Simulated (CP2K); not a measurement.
# NEXAFS of ammonia trimer from linear-response TDDFT, part 2 of 2

Aim: the absorption lines of gas-phase ammonia trimer (N K edge), atom by atom, and how they depend on functional, basis and the core-level correction.

CP2K 2026.2; core excitations of ammonia trimer by linear-response TDDFT with core-valence separation.

So far. Step 2 (Geometry): The optimisation converged. Bond lengths (Å): N–H 1.022 to 1.033.

**4. GW2X correction, N K edge**

Level of this step: core excitations by linear-response TDDFT with core-valence separation, all-electron GAPW, PBEh(45%), GW2X correction of the core level (CP2K).

Changed: GW2X switched on. The orbitals of the earlier run with this functional and basis are copied in, so most of the SCF is skipped.

run.inp reads:

```
&GLOBAL
  PROJECT mol
  RUN_TYPE ENERGY
  PRINT_LEVEL LOW
  PREFERRED_DIAG_LIBRARY SCALAPACK
&END GLOBAL
&FORCE_EVAL
  &DFT
    BASIS_SET_FILE_NAME EMSL_BASIS_SETS
    POTENTIAL_FILE_NAME POTENTIAL
    AUTO_BASIS RI_XAS MEDIUM
    CHARGE 0
    &MGRID
      CUTOFF 300
      REL_CUTOFF 50
      NGRIDS 5
    &END MGRID
    &QS
      METHOD GAPW
    &END QS
    &POISSON
      PERIODIC NONE
      PSOLVER WAVELET
    &END POISSON
    &SCF
      SCF_GUESS RESTART
      EPS_SCF 1.0E-07
      MAX_SCF 60
    &END SCF
    &XC
      &XC_FUNCTIONAL
        &HYB_GGA_XC_PBEH
          _BETA 0.45
        &END HYB_GGA_XC_PBEH
      &END XC_FUNCTIONAL
      &HF
        FRACTION 0.45
        &MEMORY
          MAX_MEMORY 4800
        &END MEMORY
      &END HF
    &END XC
    &XAS_TDP
      &DONOR_STATES
        DEFINE_EXCITED BY_INDEX
        ATOM_LIST 1 2 3
        STATE_TYPES 1s 1s 1s
        N_SEARCH 3
        LOCALIZE
      &END DONOR_STATES
      TAMM_DANCOFF T
      N_EXCITED 24
      GRID N 150 200
      &KERNEL
        RI_REGION 3
        &XC_FUNCTIONAL
          &HYB_GGA_XC_PBEH
            _BETA 0.45
          &END HYB_GGA_XC_PBEH
        &END XC_FUNCTIONAL
        &EXACT_EXCHANGE
          FRACTION 0.45
        &END EXACT_EXCHANGE
      &END KERNEL
      &GW2X
      &END GW2X
    &END XAS_TDP
    &LOCALIZE
    &END LOCALIZE
  &END DFT
  &SUBSYS
    &CELL
      ABC 13 13 13
      PERIODIC NONE
    &END CELL
    &TOPOLOGY
      &CENTER_COORDINATES
      &END CENTER_COORDINATES
    &END TOPOLOGY
    &COORD
      N     0.624968   -1.601706   -0.557329
      N     1.087285    1.436449    0.091132
      N    -1.712141    0.165648    0.464736
      H     0.889831   -2.383398    0.047517
      H    -0.300588   -1.273620   -0.240395
      H     0.495944   -2.002504   -1.489877
      H     1.773343    1.630470    0.824706
      H     1.230066    0.452878   -0.191990
      H     1.363322    2.013741   -0.706183
      H    -0.926764    0.835946    0.434875
      H    -2.464348    0.562795   -0.104113
      H    -2.060918    0.163300    1.426922
    &END COORD
    &KIND N
      BASIS_SET aug-cc-pVDZ
      POTENTIAL ALL
    &END KIND
    &KIND H
      BASIS_SET aug-cc-pVDZ
      POTENTIAL ALL
    &END KIND
  &END SUBSYS
&END FORCE_EVAL
```

Launch:

```
OMP_NUM_THREADS=2 cp2k.psmp -i run.inp -o run.out
```

Numbers of over 12 decimals in the logs are rounded to 6 here.

Output:

```text
 [... SCF ...]
 Total energy:                                              -169.531440
 [...]
  # Start of calculations for donor state of type 1s for atom   2 of kind N
    The following localized MO(s) have been associated with the donor state(s)
    based on the overlap with the components of a minimal STO basis:
                                             Spin   MO index     overlap(sum)
                                                1          1          0.99708
    The next best overlap for spin 1 is 0.00000 for MO with index    1
    Mulliken population analysis retricted to the associated MO(s) yields:
                                                  Spin  MO index     charge
                                                     1         1      0.997
    - GW2X correction for donor MO with spin  1 and MO index    1:
                             iteration                convergence (eV)
                                     1                       14.158380
                                     2                        2.666607
                                     3                        0.038277
                                     4                        0.000007
      Final GW2X shift for this donor MO (eV):   5.909081
    Calculations done:
    First singlet XAS excitation energy (eV):                402.958371
    Ionization potentials for XPS (GW2X):                    405.434121
  # Start of calculations for donor state of type 1s for atom   3 of kind N
    The following localized MO(s) have been associated with the donor state(s)
    based on the overlap with the components of a minimal STO basis:
                                             Spin   MO index     overlap(sum)
                                                1          2          0.99706
    The next best overlap for spin 1 is 0.00000 for MO with index    1
    Mulliken population analysis retricted to the associated MO(s) yields:
                                                  Spin  MO index     charge
                                                     1         2      0.997
    - GW2X correction for donor MO with spin  1 and MO index    2:
                             iteration                convergence (eV)
[...]
Final GW2X shift for this donor MO (eV):   5.897718
    Calculations done:
    First singlet XAS excitation energy (eV):                402.921293
    Ionization potentials for XPS (GW2X):                    405.384354
  # Computing the RI 3-center Exchange integrals for batch    2(/   2) of 1 atoms of kind: N
  # Start of calculations for donor state of type 1s for atom   1 of kind N
    The following localized MO(s) have been associated with the donor state(s)
    based on the overlap with the components of a minimal STO basis:
                                             Spin   MO index     overlap(sum)
                                                1          3          0.99706
    The next best overlap for spin 1 is 0.00000 for MO with index    1
    Mulliken population analysis retricted to the associated MO(s) yields:
                                                  Spin  MO index     charge
                                                     1         3      0.997
    - GW2X correction for donor MO with spin  1 and MO index    3:
                             iteration                convergence (eV)
[...]
3                        0.038794
                                     4                        0.000007
      Final GW2X shift for this donor MO (eV):   5.898662
    Calculations done:
    First singlet XAS excitation energy (eV):                402.911255
    Ionization potentials for XPS (GW2X):                    405.364474
  !===========================================================================!
  !     End of TDDFPT driven X-rays absorption spectroscopy calculations      !
  !===========================================================================!
 ENERGY| Total FORCE_EVAL ( QS ) energy [hartree]           -168.616066
```

The job ended after 30 s (2 threads of Arm Neoverse V1, shared host; peak memory 1.5 GiB).

The closing ENERGY line (-168.616 Ha) differs from the SCF total energy (-169.531 Ha); it is printed after the GW2X step and isn't used here.

Against PBEh(45%) in aug-cc-pVDZ, the leading lines move by +5.90 eV (N1, to 404.01), +5.91 eV (N2, to 404.06) and +5.90 eV (N3, to 404.02).

```tsv
atom	GW2X shift (eV)	core ionisation energy (eV)	leading line (eV)	term value (eV)
N1	5.90	405.36	404.01	1.35
N2	5.91	405.43	404.06	1.37
N3	5.90	405.38	404.02	1.36
```

**5. Another functional, N K edge**

Changed: functional from PBEh(45%) to PBE0.

run.inp reads:

```
&GLOBAL
  PROJECT mol
  RUN_TYPE ENERGY
  PRINT_LEVEL LOW
  PREFERRED_DIAG_LIBRARY SCALAPACK
&END GLOBAL
&FORCE_EVAL
  &DFT
    BASIS_SET_FILE_NAME EMSL_BASIS_SETS
    POTENTIAL_FILE_NAME POTENTIAL
    AUTO_BASIS RI_XAS MEDIUM
    CHARGE 0
    &MGRID
      CUTOFF 300
      REL_CUTOFF 50
      NGRIDS 5
    &END MGRID
    &QS
      METHOD GAPW
    &END QS
    &POISSON
      PERIODIC NONE
      PSOLVER WAVELET
    &END POISSON
    &SCF
      SCF_GUESS ATOMIC
      EPS_SCF 1.0E-07
      MAX_SCF 60
    &END SCF
    &XC
      &XC_FUNCTIONAL
        &HYB_GGA_XC_PBEH
        &END HYB_GGA_XC_PBEH
      &END XC_FUNCTIONAL
      &HF
        FRACTION 0.25
        &MEMORY
          MAX_MEMORY 4800
        &END MEMORY
      &END HF
    &END XC
    &XAS_TDP
      &DONOR_STATES
        DEFINE_EXCITED BY_INDEX
        ATOM_LIST 1 2 3
        STATE_TYPES 1s 1s 1s
        N_SEARCH 3
        LOCALIZE
      &END DONOR_STATES
      TAMM_DANCOFF T
      N_EXCITED 24
      GRID N 150 200
      &KERNEL
        RI_REGION 3
        &XC_FUNCTIONAL
          &HYB_GGA_XC_PBEH
          &END HYB_GGA_XC_PBEH
        &END XC_FUNCTIONAL
        &EXACT_EXCHANGE
          FRACTION 0.25
        &END EXACT_EXCHANGE
      &END KERNEL
    &END XAS_TDP
    &LOCALIZE
    &END LOCALIZE
  &END DFT
  &SUBSYS
    &CELL
      ABC 13 13 13
      PERIODIC NONE
    &END CELL
    &TOPOLOGY
      &CENTER_COORDINATES
      &END CENTER_COORDINATES
    &END TOPOLOGY
    &COORD
      N     0.624968   -1.601706   -0.557329
      N     1.087285    1.436449    0.091132
      N    -1.712141    0.165648    0.464736
      H     0.889831   -2.383398    0.047517
      H    -0.300588   -1.273620   -0.240395
      H     0.495944   -2.002504   -1.489877
      H     1.773343    1.630470    0.824706
      H     1.230066    0.452878   -0.191990
      H     1.363322    2.013741   -0.706183
      H    -0.926764    0.835946    0.434875
      H    -2.464348    0.562795   -0.104113
      H    -2.060918    0.163300    1.426922
    &END COORD
    &KIND N
      BASIS_SET aug-cc-pVDZ
      POTENTIAL ALL
    &END KIND
    &KIND H
      BASIS_SET aug-cc-pVDZ
      POTENTIAL ALL
    &END KIND
  &END SUBSYS
&END FORCE_EVAL
```

Output:

```text
 [... SCF ...]
 Total energy:                                              -169.516220
 [...]
  # Start of calculations for donor state of type 1s for atom   2 of kind N
    The following localized MO(s) have been associated with the donor state(s)
    based on the overlap with the components of a minimal STO basis:
                                             Spin   MO index     overlap(sum)
                                                1          1          0.99663
[...]
Mulliken population analysis retricted to the associated MO(s) yields:
                                                  Spin  MO index     charge
                                                     1         3      0.997
    Calculations done:
    First singlet XAS excitation energy (eV):                389.418916
  !===========================================================================!
  !     End of TDDFPT driven X-rays absorption spectroscopy calculations      !
  !===========================================================================!
 ENERGY| Total FORCE_EVAL ( QS ) energy [hartree]           -169.516220
```

The job ended after 63 s (2 threads; peak memory 1.4 GiB; 96 s of CPU time).

Against PBEh(45%) in aug-cc-pVDZ, the leading lines move by -7.89 eV (N1, to 390.22), -7.87 eV (N2, to 390.28) and -7.88 eV (N3, to 390.24); the strength of N1's goes from 0.0225 to 0.0040, so the two may not be the same state.

**6. Another basis, N K edge**

Changed: basis from aug-cc-pVDZ to 6-311G**.

run.inp reads:

```
&GLOBAL
  PROJECT mol
  RUN_TYPE ENERGY
  PRINT_LEVEL LOW
  PREFERRED_DIAG_LIBRARY SCALAPACK
&END GLOBAL
&FORCE_EVAL
  &DFT
    BASIS_SET_FILE_NAME EMSL_BASIS_SETS
    POTENTIAL_FILE_NAME POTENTIAL
    AUTO_BASIS RI_XAS MEDIUM
    CHARGE 0
    &MGRID
      CUTOFF 300
      REL_CUTOFF 50
      NGRIDS 5
    &END MGRID
    &QS
      METHOD GAPW
    &END QS
    &POISSON
      PERIODIC NONE
      PSOLVER WAVELET
    &END POISSON
    &SCF
      SCF_GUESS ATOMIC
      EPS_SCF 1.0E-07
      MAX_SCF 60
    &END SCF
    &XC
      &XC_FUNCTIONAL
        &HYB_GGA_XC_PBEH
          _BETA 0.45
        &END HYB_GGA_XC_PBEH
      &END XC_FUNCTIONAL
      &HF
        FRACTION 0.45
        &MEMORY
          MAX_MEMORY 4800
        &END MEMORY
      &END HF
    &END XC
    &XAS_TDP
      &DONOR_STATES
        DEFINE_EXCITED BY_INDEX
        ATOM_LIST 1 2 3
        STATE_TYPES 1s 1s 1s
        N_SEARCH 3
        LOCALIZE
      &END DONOR_STATES
      TAMM_DANCOFF T
      N_EXCITED 24
      GRID N 150 200
      &KERNEL
        RI_REGION 3
        &XC_FUNCTIONAL
          &HYB_GGA_XC_PBEH
            _BETA 0.45
          &END HYB_GGA_XC_PBEH
        &END XC_FUNCTIONAL
        &EXACT_EXCHANGE
          FRACTION 0.45
        &END EXACT_EXCHANGE
      &END KERNEL
    &END XAS_TDP
    &LOCALIZE
    &END LOCALIZE
  &END DFT
  &SUBSYS
    &CELL
      ABC 13 13 13
      PERIODIC NONE
    &END CELL
    &TOPOLOGY
      &CENTER_COORDINATES
      &END CENTER_COORDINATES
    &END TOPOLOGY
    &COORD
      N     0.624968   -1.601706   -0.557329
      N     1.087285    1.436449    0.091132
      N    -1.712141    0.165648    0.464736
      H     0.889831   -2.383398    0.047517
      H    -0.300588   -1.273620   -0.240395
      H     0.495944   -2.002504   -1.489877
      H     1.773343    1.630470    0.824706
      H     1.230066    0.452878   -0.191990
      H     1.363322    2.013741   -0.706183
      H    -0.926764    0.835946    0.434875
      H    -2.464348    0.562795   -0.104113
      H    -2.060918    0.163300    1.426922
    &END COORD
    &KIND N
      BASIS_SET 6-311G**
      POTENTIAL ALL
    &END KIND
    &KIND H
      BASIS_SET 6-311G**
      POTENTIAL ALL
    &END KIND
  &END SUBSYS
&END FORCE_EVAL
```

Output:

```text
 [... SCF ...]
 Total energy:                                              -169.551753
 [...]
  # Start of calculations for donor state of type 1s for atom   2 of kind N
    The following localized MO(s) have been associated with the donor state(s)
    based on the overlap with the components of a minimal STO basis:
                                             Spin   MO index     overlap(sum)
                                                1          1          0.99983
[...]
Mulliken population analysis retricted to the associated MO(s) yields:
                                                  Spin  MO index     charge
                                                     1         3      1.000
    Calculations done:
    First singlet XAS excitation energy (eV):                397.059802
  !===========================================================================!
  !     End of TDDFPT driven X-rays absorption spectroscopy calculations      !
  !===========================================================================!
 ENERGY| Total FORCE_EVAL ( QS ) energy [hartree]           -169.551753
```

The job ended after 45 s (2 threads; peak memory 1.2 GiB).

Against PBEh(45%) in aug-cc-pVDZ, the leading lines move by +0.07 eV (N1, to 398.18), +0.07 eV (N2, to 398.22) and +0.07 eV (N3, to 398.19); the strength of N1's goes from 0.0225 to 0.0432. The next line of N1 over the strength cut lies 0.94 eV higher, against 0.27.

```tsv
atom	energy (eV)	states	strength, one atom
N1 (bonded to 3 H, gives 1 H bond, takes 1)	397.06	1	0.0113
	398.18	1	0.0432
	399.12	1	0.0151
	399.74	1	0.0127
N2 (bonded to 3 H, gives 1 H bond, takes 1)	397.10	1	0.0114
	398.22	1	0.0432
	399.17	1	0.0171
	399.79	1	0.0133
N3 (bonded to 3 H, gives 1 H bond, takes 1)	397.07	1	0.0115
	398.19	1	0.0432
	399.14	1	0.0157
	399.77	1	0.0124
```

**7. The N K edge level by level**

```tsv
level	exact exchange (%)	N1 (eV)	N2 (eV)	N3 (eV)
PBE0	25	390.22*	390.28*	390.24*
PBEh(45%)	45	398.11*	398.15*	398.12*
PBEh(45%) + GW2X	45	404.01*	404.06*	404.02*
```

Leading lines; a star marks one with a weaker line over the strength cut below it.

**8. Outcome**

| Property | Result |
| --- | --- |
| N 1s ionisation energy, PBEh(45%) + GW2X | N1 405.36, N2 405.43 and N3 405.38 eV |
| N K edge, leading lines, PBEh(45%) + GW2X | N1 404.01 eV, N2 404.06 eV and N3 404.02 eV |

At PBEh(45%) + GW2X the leading lines run from N1 (bonded to 3 H, gives 1 H bond, takes 1) to N2 (bonded to 3 H, gives 1 H bond, takes 1) over 0.05 eV. Lines are vertical, at one geometry, with no vibrational structure. GW2X ionisation energies and lines can be off by 1 to 2 eV either way, and a good line position may hide errors that cancel. These values hold no scalar relativity, about 0.2 eV for N 1s. Rydberg lines, and the discretised continuum above threshold, depend on the basis and the box. This is one low-energy arrangement of the cluster, relaxed without a dispersion correction; others exist.

[Banner, clock and machine lines of the logs are left out without a mark of their own.]

[Logs are printed without paths, hosts, clocks, repeated set-up lines and the standing remarks that a program may print on its own settings, such as how far it seeks lower states.]

[Hosts, paths, dates, database ids (printed as entryN), source tags and the programs' standing remarks are cut or masked in the printed files.]
